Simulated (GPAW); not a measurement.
# Calculated records

### H-SiSi-Cl chair monolayer in an electric field

The cell holds 4 atoms: 1 Cl, 2 Si and 1 H. Its edges and angles: a = 3.917 Å, b = 3.917 Å, c = 22.310 Å, α = 90.0°, β = 90.0°, γ = 120.0°. Vacuum lies along c.

```
Cl Si H
1.0
     3.91726    0.00000    0.00000
    -1.95863    3.39245    0.00000
     0.00000    0.00000   22.31000
Cl Si H
1 2 1
Direct
  0.66667 0.33333 0.40341
  0.66667 0.33333 0.49672
  0.33333 0.66667 0.52906
  0.33333 0.66667 0.59659
```

```yaml
method: GPAW, PAW setups; slab in vacuum (and 2 further levels or steps)
program: GPAW 26.7.0
settings_of_one_run: mode pw, cutoff 500 eV, PBE, k mesh (9, 9), fermi-dirac smearing, smearing width 0.05 eV, nbands 200, dipole on, probe 6.8 Å, vac 9 Å
cost: 10 runs, 23 min in all on 1 thread of Arm Neoverse V1, shared host (the runs of this entry)
notes: The levels nearest the Fermi level on the mesh lie 1.83 eV apart, so the slab is gapped there: the smearing puts the Fermi level inside the gap, and from either face the ionisation energy is the work function plus 0.91 eV. Both are Kohn-Sham levels on the mesh, and semilocal gaps are too small, so the affinity tends to come out too large and the ionisation energy too small. The relaxation of atoms and cell ran in a fully periodic cell without the dipole layer, so the atoms of this polar layer felt a small spurious field. The layer’s cell and atoms come from the relaxation; spin-orbit coupling and temperature are left out.
work_function_upper_and_lower_face_fermi_level_placed_in_the_gap_by_the_smearing: 4.034 and 5.190 eV
ionisation_energy_from_the_upper_face_highest_filled_level_on_the_mesh: 4.95 eV
electron_affinity_from_the_upper_face_lowest_empty_kohn_sham_level_on_the_mesh: 3.12 eV
dipole_along_the_normal: 0.0848 e Å
induced_dipole_per_field: 0.341 e Å per V/Å
out_of_plane_polarisability_per_area_alpha_eps_0_a: 4.64 Å
```

The field induces 0.341 e Å per V/Å, a polarisable thickness α/(ε0 A) of 4.64 Å beside 4.31 Å between the outermost nuclei. A perfect conductor would give the distance between its two image planes; a dielectric of thickness t gives t(1 - 1/ε). The two faces differ by 1.2 eV, the step that the slab's dipole makes (e p/(ε0 A) gives 1.2 eV), so the dipole layer is needed.

[Logs are printed without paths, hosts, clocks, repeated set-up lines and the standing remarks that a program may print on its own settings, such as how far it seeks lower states.]

[Hosts, paths, dates, database ids (printed as entryN), source tags and the programs' standing remarks are cut or masked in the printed files.]
